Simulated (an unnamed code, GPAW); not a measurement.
# Geometry or basis: what sets the conductance of ethene-1,2-dithiol between two Ag chains, part 4 of 4

Aim: the conductance of ethene-1,2-dithiol between two Ag chains after relaxation, and whether geometry, basis or functional moves it most.

GPAW 26.7.0 and the unnamed code; unnamed-code plane waves; relaxation of the junction with the lead ends held; PAW set soft_1 (the session's first sound run).

So far, transmission at the Fermi level (one spin): step 3 (plane waves, PBE) 0.0880; step 5 (GPAW, szp: basis = "szp(dzp)", PBE, GPAW) 0.00488; step 6 (GPAW, sz: basis = "sz(dzp)", PBE, GPAW) 0.00685; step 7 (revPBE in the dzp basis: xc = "revPBE") 0.00787; step 8 (without the relaxation: geometry = "as built", PBE, GPAW) 2.9e-4. Also open channels of the lead at the Fermi level (one spin): 1 in steps 3, 4 and 8.

**11. K-points along the lead 2, potential alignment off**

The lead's own mesh along the current sets its density and potential; where the lead is aligned to the junction's end layer, a rigid shift drops out. Without the shift, lead and junction are matched by their Fermi levels alone.

This step: GPAW LCAO, PAW setups; Landauer transmission from Green's functions with principal layers (ASE), zero bias (GPAW 26.7.0).

run.py

```python
import json
import numpy as np
from ase import Atoms
from ase.transport.calculators import TransportCalculator
from gpaw import GPAW, FermiDirac
from gpaw.lcao.tools import get_lcao_hamiltonian
from scipy.linalg import eigh

# The junction with lead layers at both ends, along the third cell vector
device = Atoms(
    ['Ag', 'Ag', 'Ag', 'Ag', 'Ag', 'Ag', 'Ag', 'S', 'H', 'C', 'C', 'H', 'S', 'Ag', 'Ag', 'Ag', 'Ag', 'Ag', 'Ag', 'Ag'],
    positions=[
        [4.73885, 4.50000, 1.33000],
        [4.73885, 4.50000, 3.99000],
        [4.73885, 4.50000, 6.65000],
        [4.73885, 4.50000, 9.31000],
        [4.73885, 4.50000, 11.97000],
        [5.51038, 4.72092, 14.58576],
        [4.51826, 4.54388, 17.11278],
        [3.24378, 4.50404, 19.16980],
        [6.08960, 4.56046, 20.07163],
        [4.04690, 4.52508, 20.67051],
        [5.40729, 4.54823, 20.92950],
        [3.36378, 4.52288, 21.52773],
        [6.21177, 4.56898, 22.42950],
        [4.93490, 4.54972, 24.48553],
        [3.93570, 4.58169, 27.01403],
        [4.73885, 4.50000, 29.62592],
        [4.73885, 4.50000, 32.28592],
        [4.73885, 4.50000, 34.94592],
        [4.73885, 4.50000, 37.60592],
        [4.73885, 4.50000, 40.26592]],
    cell=[[9.4777, 0.0, 0.0], [0.0, 9.0, 0.0], [0.0, 0.0, 41.59592]],
    pbc=True)

# One principal layer of the lead: the first 4 atoms of the device
lead = Atoms(
    ['Ag', 'Ag', 'Ag', 'Ag'],
    positions=[
        [4.73885, 4.50000, 1.33000],
        [4.73885, 4.50000, 3.99000],
        [4.73885, 4.50000, 6.65000],
        [4.73885, 4.50000, 9.31000]],
    cell=[[9.4777, 0.0, 0.0], [0.0, 9.0, 0.0], [0.0, 0.0, 10.64]],
    pbc=True)

settings = dict(mode='lcao', basis='dzp', xc='PBE', h=0.2,
                occupations=FermiDirac(0.1), maxiter=250,
                mixer=dict(beta=0.1, nmaxold=8, weight=100.0),
                convergence=dict(density=0.0001))
energies = np.arange(-2, 2 + 1e-9, 0.025)
eta = 0.0001
n1, n2 = 1, 1
# k and -k transmit alike, so half of the mesh across the current serves
mesh = [(i, j) for i in range(n1) for j in range(n2) if (i, j) <= (-i % n1, -j % n2)]
weights = np.array([1 if (i, j) == (-i % n1, -j % n2) else 2 for i, j in mesh]) / (n1 * n2)

# [... helper functions left out ...]
fermi_lead = ground_state(lead, (1, 1, 2), 'lead.txt')
fermi_device = ground_state(device, (1, 1, 2), 'device.txt')
# [... loop over the mesh left out, but for ...]
        # Lead and device are aligned by their Fermi levels alone
        shift = 0.0
# [...]
kT = 8.617333e-5 * 300
bias = [0.1, 0.2, 0.5, 1.0, 1.5, 2.0]
# [... integrals and printing left out ...]
```

Run with:

```
$ OMP_NUM_THREADS=1 OPENBLAS_NUM_THREADS=1 python run.py
```

What it wrote:

```text
basis functions: device 440, principal layer 108
Fermi level: lead -3.8196 eV, device -3.7300 eV; lead shifted by 0.0000 eV
largest coupling past the next layer 3.56e-05 eV, largest misfit of the first layer 0.127 eV
  E-E_F (eV)   T (one spin)  [channel counts left out]
    -2.000    1.7373e-01
    -1.975    2.8585e-01
    -1.950    6.1200e-01
    -1.925    9.5413e-01
    -1.900    3.2285e-01
    -1.875    9.6160e-02
    -1.850    3.3533e-02
    -1.825    1.1906e-02
    -1.800    3.7447e-03
    -1.775    7.7574e-04
    -1.750    4.6343e-06
    -1.725    2.4982e-06
    -1.700    1.4922e-06
    -1.675    8.8376e-07
    -1.650    4.8569e-07
    -1.625    2.2288e-07
[...]
1.825    1.1194e-02
     1.850    1.1468e-02
     1.875    1.1743e-02
     1.900    1.2018e-02
     1.925    1.2293e-02
     1.950    1.2566e-02
     1.975    1.2837e-02
     2.000    1.3103e-02
conductance at 300 K: 0.006296 G0 a cell; thermopower -7.591 uV/K
current from the zero-bias T(E) at 0.1 V: 0.045733 uA
current from the zero-bias T(E) at 0.2 V: 0.083381 uA
current from the zero-bias T(E) at 0.5 V: 0.18074 uA
current from the zero-bias T(E) at 1.0 V: 0.3119 uA
current from the zero-bias T(E) at 1.5 V: 0.41852 uA
current from the zero-bias T(E) at 2.0 V: 0.51635 uA
```

The run finished with changed settings (lead_nz = 2 and align = false); it serves as a test.

Side by side:

```csv
quantity,this run,sound run,difference
conductance (G₀),0.0062960,0.0062299,6.6e-5
largest coupling past the next principal layer (eV),3.555e-5,3.555e-5,-2.8e-9
largest misfit of the first principal layer (eV),0.12700,0.15045,-0.0234
shift that aligns the lead (eV),0,5.929e-4,-5.9e-4
transmission at the Fermi level (one spin),0.014049,0.013814,2.3e-4
```

**12. Outcome**

```json
{
  "conductance": "0.00623 G₀",
  "transmission at the Fermi level, mean of the spins": "0.0138",
  "open channels of the lead there": "1"
}
```

In words: In the dzp basis the junction conducts 0.00623 G₀ at 300 K, with T = 0.0138 a spin at the Fermi level; the sz basis reaches that conductance within 10 %. Relaxation moved atoms by up to 0.81 Å and took the conductance from 3.1e-4 to 0.00623 G₀, as a ratio a larger change than the step from dzp to the minimal basis. The conductance differs from T at the Fermi level because it averages T(E) over the thermal window, about 0.09 eV wide, in which T changes. Plane waves (PBE) give T = 0.0880 there. The scatterer reflects about 99 % of the incoming channels at the Fermi level. Measured against the first run (pw-pbe), the nearest curve is that of dzp-revPBE (r.m.s. 0.085) and the farthest that of sz (0.13). Wall time: 151 s (pw-pbe), on a shared host; the plane-wave run used 4 threads. The leads kept an estimated spacing and the cell its length, so the junction may be under some tension or compression. Semilocal functionals put molecular levels too near the Fermi level, so such conductances usually come out too high, and chain electrodes have a sharper density of states than real ones. An evenly spaced straight chain is an idealisation: free chains tend to dimerise, zigzag or, where a band edge lies near the Fermi level, turn magnetic. The currents use the zero-bias T(E) throughout, which holds only while the bias is small against the distance to the nearest feature. Within about eight thermal energies of the Fermi level ln T(E) bends sharply from one computed energy to the next, or the lead's channel count changes, so the thermal averages, above all the thermopower, rest on an interpolation that may be rough.

[Logs are printed without paths, hosts, clocks, repeated set-up lines and the standing remarks that a program may print on its own settings, such as how far it seeks lower states.]

[Hosts, paths, dates, database ids (printed as entryN), source tags and the programs' standing remarks are cut or masked in the printed files.]
